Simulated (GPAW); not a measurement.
# Collinear magnetic orders of Fe3 on W4 001 with GPAW

Wanted: the moments of Fe3 on W4 001 and the energy of each order that was tried.

Method: PBE; plane waves with GPAW's PAW setups, scalar-relativistic, in GPAW 26.7.0.

## Step 1: The starting structure

The cell holds 7 atoms: 4 W and 3 Fe. Its edges and angles: a = 3.165 Å, b = 3.165 Å, c = 20.483 Å, α = 90.0°, β = 90.0°, γ = 90.0°. ideal sites on the substrate's mesh, layer spacings from atomic volumes, unrelaxed, 12 A of vacuum. Vacuum lies along c.

## Step 2: Order 1, typed as ferro +++

The parallel start comes first: it fits the smallest cell, keeps the most symmetry and shows whether parallel moments form.

order1.py reads:

```python
import json
import numpy as np
from ase import Atoms
from ase.parallel import paropen, parprint
from gpaw import GPAW

atoms = Atoms(['W', 'W', 'W', 'W', 'Fe', 'Fe', 'Fe'],
    cell=[[3.165, 0.0, 0.0],
         [0.0, 3.165, 0.0],
         [0.0, 0.0, 20.482888]],
    scaled_positions=[[0.0, 0.0, 0.292927],
         [0.5, 0.5, 0.370176],
         [0.0, 0.0, 0.447425],
         [0.5, 0.5, 0.524673],
         [0.0, 0.0, 0.592053],
         [0.5, 0.5, 0.649563],
         [0.0, 0.0, 0.707073]],
    pbc=True,
    magmoms=[0.0, 0.0, 0.0, 0.0, 2.6, 2.6, 2.6])
atoms.calc = GPAW(mode={'name': 'pw', 'ecut': 450},
    xc='PBE',
    kpts={'size': (18, 18, 1), 'gamma': True},
    occupations={'name': 'fermi-dirac', 'width': 0.05},
    convergence={'density': 1e-05, 'energy': 1e-05},
    maxiter=200,
    mixer={'name': 'pulay', 'beta': 0.03, 'nmaxold': 8, 'weight': 100},
    symmetry={'tolerance': 1e-4},
    txt='order1.txt')
e = atoms.get_potential_energy(force_consistent=True)
res = {'free_energy': e, 'energy_sigma0': atoms.get_potential_energy(), 'fermi_energy': atoms.calc.get_fermi_level()}
res['moments'] = atoms.get_magnetic_moments().tolist()
res['total'] = atoms.get_magnetic_moment()
parprint('site moments (muB):', np.round(res['moments'], 3))
parprint(f"total moment: {res['total']:.3f} muB")
parprint(f'free energy: {e:.6f} eV')
atoms.calc.write('order1.gpw')
with paropen('results.json', 'w') as f:
    json.dump(res, f)
```

Started as:

```sh
$ OMP_NUM_THREADS=1 mpirun -n 4 gpaw python order1.py > order1.log
```

Numbers of over 12 decimals in the logs are rounded to 6 here.

What it wrote:

```text
site moments (muB): [ 0.199 -0.028  0.031 -0.201  1.952  2.389  2.889]
total moment: 7.450 muB
free energy: -68.420722 eV

--- order1.txt ---
Input parameters:
  mode=PW(ecut=450),
  convergence={'density': 1e-05, 'energy': 1e-05},
  kpts=MonkhorstPack(size=(18, 18, 1), gamma=True),
  maxiter=200,
  mixer=Pulay(name='pulay', nmaxold=8, beta=0.03, weight=100, sigma=0.015, g_ss=None),
  occupations=Occupations(name='fermi-dirac', width=0.05),
  symmetry=Symmetry(tolerance=0.0001),
  xc=XC(name='PBE')

Diagonalizing LCAO Hamiltonian
Converting LCAO to pw mode
   .-------.
  /|       |
 * |       |
 | |       |
 | |       |
 | |       |
 | |       |
 | |       |
 | |       |
 Fe|       |
 | |  Fe   |
 | |       |
 Fe|       |
 | |  W    |
 | |       |
 | |       |
 W |       |
 | |  W    |
 | |       |
 | |       |
 W |       |
 | |       |
 | |       |
 | |       |
 | |       |
 | .-------.
 |/       /
 *-------*

Atoms  # Å, Bohr magnetons
|   | symbol |        x |        y |         z |    initial magnetic moments |
|---|--------|----------|----------|-----------|-----------------------------|
| 0 |      W | 0.000000 | 0.000000 |  5.999991 | ( 0.0000,  0.0000,  0.0000) |
| 1 |      W | 1.582500 | 1.582500 |  7.582274 | ( 0.0000,  0.0000,  0.0000) |
| 2 |      W | 0.000000 | 0.000000 |  9.164556 | ( 0.0000,  0.0000,  0.0000) |
| 3 |      W | 1.582500 | 1.582500 | 10.746818 | ( 0.0000,  0.0000,  0.0000) |
| 4 |     Fe | 0.000000 | 0.000000 | 12.126955 | ( 0.0000,  0.0000,  2.6000) |
| 5 |     Fe | 1.582500 | 1.582500 | 13.304926 | ( 0.0000,  0.0000,  2.6000) |
| 6 |     Fe | 0.000000 | 0.000000 | 14.482897 | ( 0.0000,  0.0000,  2.6000) |

Unit cell  # Å
| periodic |        x |        y |         z |   lengths |    angles |
|----------|----------|----------|-----------|-----------|-----------|
|      yes | 3.165000 | 0.000000 |  0.000000 |  3.165000 | 90.000000 |
|      yes | 0.000000 | 3.165000 |  0.000000 |  3.165000 | 90.000000 |
|      yes | 0.000000 | 0.000000 | 20.482888 | 20.482888 | 90.000000 |

Number of symmetries: 8

BZ-sampling:
  Number of BZ points: 324
  Number of IBZ points: 55

  Monkhorst-Pack size: [18, 18, 1]
  Monkhorst-Pack shift: [0.027778, 0.027778, 0.0]

K-points  # in reciprocal-cell coordinates
|     |                                coordinates |     weight |
|-----|--------------------------------------------|------------|
|   0 | ( -0.00000000,  -0.00000000,   0.00000000) | 0.00308642 |
|   1 | (  0.05555556,  -0.00000000,   0.00000000) | 0.01234568 |
|   2 | (  0.05555556,   0.05555556,   0.00000000) | 0.01234568 |
|   3 | (  0.11111111,  -0.00000000,   0.00000000) | 0.01234568 |
|   4 | (  0.11111111,   0.05555556,   0.00000000) | 0.02469136 |
|   5 | (  0.11111111,   0.11111111,   0.00000000) | 0.01234568 |
|   6 | (  0.16666667,  -0.00000000,   0.00000000) | 0.01234568 |
|   7 | (  0.16666667,   0.05555556,   0.00000000) | 0.02469136 |
|   8 | (  0.16666667,   0.11111111,   0.00000000) | 0.02469136 |
|   9 | (  0.16666667,   0.16666667,   0.00000000) | 0.01234568 |
| ... |                                            |            |
|  54 | (  0.50000000,   0.50000000,   0.00000000) | 0.00308642 |

Plane wave coefficients: 4495
Cutoff: 450.000000 eV

Spin-components: 2 (collinear spins)
Bands:           57
Projectors:      42
Spin-degeneracy: 1
Datatype:        complex128

Parallelization:
  kpt:    4
  domain: 1
  band:   1

Density:
  Valence electrons: 80.0
  Components: 2
  Grid points: [ 16  16 105]
  Charge: 0.0  # |e|

Potential:
  Grid points: [ 16  16 105]

species:
  W:
    name:    Tungsten
    Z:       74.0
    valence: 14
    core:    60
    charge:  0.0  # [|e|]
    compensation charges:
      type: gauss
      rc: 0.40  # [Å]
      lmax: 2
    cutoffs:
      filter: 2.36  # [Å]
      core: 3.02  # [Å]
    projectors
    | kind |    occ | energy [eV] | rcut [Å] |
    |------|--------|-------------|----------|
    |   5s |  2.000 |     -78.830 |    1.344 |
    |   6s |  2.000 |      -5.697 |    1.344 |
    |   5p |  6.000 |     -43.233 |    1.355 |
    |   6p |  0.000 |      -1.367 |    1.355 |
    |   5d |  4.000 |      -4.494 |    1.228 |
    |    d |        |      22.717 |    1.228 |

    Using partial waves for W as LCAO basis

  Fe:
    name:    Iron
    Z:       26.0
    valence: 8
    core:    18
    charge:  0.0  # [|e|]
    compensation charges:
      type: gauss
      rc: 0.33  # [Å]
      lmax: 2
    cutoffs:
      filter: 2.06  # [Å]
      core: 2.67  # [Å]
    projectors
    | kind |    occ | energy [eV] | rcut [Å] |
    |------|--------|-------------|----------|
    |   4s |  2.000 |      -5.291 |    1.164 |
    |   4p |  0.000 |      -1.326 |    1.058 |
    |   3d |  6.000 |      -7.505 |    1.058 |
    |    s |        |      21.920 |    1.164 |
    |    p |        |      25.885 |    1.058 |
    |    d |        |      19.706 |    1.058 |

    Using partial waves for Fe as LCAO basis

Reference energy: -1858945.050420  # eV

eigensolver:
  PPCG
  Converge bands: occupied
  niter=2

density mixing:
  Pulay-Mixer
  Linear mixing parameters: 0.03
  Old densities: 8
  Fourier metric: weight=100, sigma=0.015

occupation numbers:
  Fermi-Dirac:
    width: 0.0500  # eV

poisson solver:
  ecut: 3600.000000  # eV

xc functional:
  name: PBE with 2 nearest neighbor stencil

convergence criteria:
- Maximum integral of absolute [dens]ity change: 1e-05 electrons / valence electron
- Maximum [total energy] change in last 3 cyles: 1e-05 eV / valence electron
- Maximum integral of absolute [eigenst]ate change: 4e-08 eV^2 / valence electron
maximum number of iterations: 200

SCF iterations
|iter     |      energy | eigst |  dens |  magmom |
|---------|-------------|-------|-------|---------|
|iter:   1|       0s |  -75.174455 | +0.21 |       |  +7.8108|
|iter:   2|      10s |  -82.363903 | -0.66 | -0.78 |  +7.7161|
|iter:   3|      21s |  -70.179574 | -1.26 | -0.68 |  +7.7032|
|iter:   4|      32s |  -69.780823 | -2.50 | -1.02 |  +7.6751|
|iter:   5|      42s |  -68.904278 | -1.75 | -1.06 |  +7.5813|
|iter:   6|      53s |  -68.547096 | -2.02 | -1.15 |  +7.5240|
|iter:   7|      64s |  -68.314716 | -2.01 | -1.22 |  +7.4548|
|iter:   8|      75s |  -68.231005 | -2.07 | -1.31 |  +7.3762|
|iter:   9|      85s |  -68.234084 | -2.79 | -1.44 |  +7.3490|
|iter:  10|      96s |  -68.270578 | -2.46 | -1.49 |  +7.3402|
[... 42 iterations left out ...]
|iter:  53|     535s |  -68.386956c| -7.65c| -4.28 |  +7.4469|
|iter:  54|     540s |  -68.386955c| -8.39c| -4.39 |  +7.4467|
|iter:  55|     545s |  -68.386958c| -8.22c| -4.41 |  +7.4472|
|iter:  56|     550s |  -68.386956c| -8.44c| -4.47 |  +7.4470|
|iter:  57|     560s |  -68.386962c| -7.70c| -4.48 |  +7.4485|
|iter:  58|     565s |  -68.386965c| -7.89c| -4.70 |  +7.4491|
|iter:  59|     570s |  -68.386965c| -8.29c| -4.84 |  +7.4493|
|iter:  60|     575s |  -68.386966c| -8.25c| -4.88 |  +7.4495|
|iter:  61|     580s |  -68.386968c| -8.26c| -4.98 |  +7.4499|
|iter:  62|     585s |  -68.386969c| -8.39c| -5.09c|  +7.4502|

Converged in 62 steps
Energy contributions relative to reference atoms: (reference = -1858945.050420)

Energy contributions:
  Kinetic:          29.124144
  Coulomb:         -33.599550
  Zero:              0.333881
  External:          0.000000
  Xc:              -64.211690
  Entropy:          -0.067507
  Spinorbit:         0.000000
  ----------------------------
  Free energy:     -68.420722
  Extrapolated:    -68.386969

dipole moment: (-39.043264, -39.043264, 0.024159)  # |e|*Ang

Total magnetic moment: (0.000000, 0.000000, 7.450198)

Local magnetic moments
|        x |        y |         z |
|----------|----------|-----------|
| 0.000000 | 0.000000 |  0.199249 |  # W    0
| 0.000000 | 0.000000 | -0.028463 |  # W    1
| 0.000000 | 0.000000 |  0.031482 |  # W    2
| 0.000000 | 0.000000 | -0.200698 |  # W    3
| 0.000000 | 0.000000 |  1.951947 |  # Fe   4
| 0.000000 | 0.000000 |  2.388564 |  # Fe   5
| 0.000000 | 0.000000 |  2.888735 |  # Fe   6

Fermi level: 4.128
Eigenvalues  # (at kpt = [-0.000, -0.000, 0.000])
| band index |      eig [eV] | occ [0-1] |      eig [eV] | occ [0-1] |
|------------|---------------|-----------|---------------|-----------|
|          0 |       -69.670 |     1.000 |       -69.719 |     1.000 |
|        ... |               |           |               |           |
|         33 |         2.344 |     1.000 |         3.670 |     1.000 |
|         34 |         2.534 |     1.000 |         3.670 |     1.000 |
|         35 |         2.534 |     1.000 |         3.940 |     0.977 |
|         36 |         2.584 |     1.000 |         4.262 |     0.064 |
|         37 |         3.185 |     1.000 |         4.284 |     0.042 |
|         38 |         3.185 |     1.000 |         4.284 |     0.042 |
|         39 |         3.498 |     1.000 |         4.315 |     0.023 |
|         40 |         3.529 |     1.000 |         4.323 |     0.020 |
|         41 |         3.645 |     1.000 |         4.895 |     0.000 |
|         42 |         3.806 |     0.998 |         4.895 |     0.000 |
|         43 |         3.807 |     0.998 |         5.324 |     0.000 |
|         44 |         3.807 |     0.998 |         5.347 |     0.000 |
|         45 |         3.814 |     0.998 |         5.456 |     0.000 |
|         46 |         5.206 |     0.000 |         5.793 |     0.000 |
|         47 |         5.276 |     0.000 |         5.793 |     0.000 |
|         48 |         5.276 |     0.000 |         6.065 |     0.000 |
|        ... |               |           |               |           |
|         56 |         8.109 |     0.000 |         8.288 |     0.000 |

No gap
No difference between direct/indirect transitions
```

Run time: 10 min. Hardware: 4 MPI ranks of Arm Neoverse V1, shared host; peak memory 1.4 GiB.

Spin moment in the augmentation sphere by atom:

```
atom  spin moment in the augmentation sphere (μB)
  W1                                         0.20
  W2                                        -0.03
  W3                                         0.03
  W4                                        -0.20
 Fe5                                         1.95
 Fe6                                         2.39
 Fe7                                         2.89
```

Numbers from this step:

```yaml
magnetization: 7.450 μB
final_state: ferromagnetic
```

After 62 cycles the largest moment stands at 2.89 μB.

(Part 1 of 2 ends here.)

[Logs and program files are shortened in this print: banners, set-up blocks, solver, clock and traceback lines can be left out without a mark of their own.]

[Logs are printed without paths, hosts, clocks, repeated set-up lines and the standing remarks that a program may print on its own settings, such as how far it seeks lower states.]

[Hosts, paths, dates, database ids (printed as entryN), source tags and the programs' standing remarks are cut or masked in the printed files.]

[Where a cell is said to come from a database of computed structures, the database is the Materials Project.]
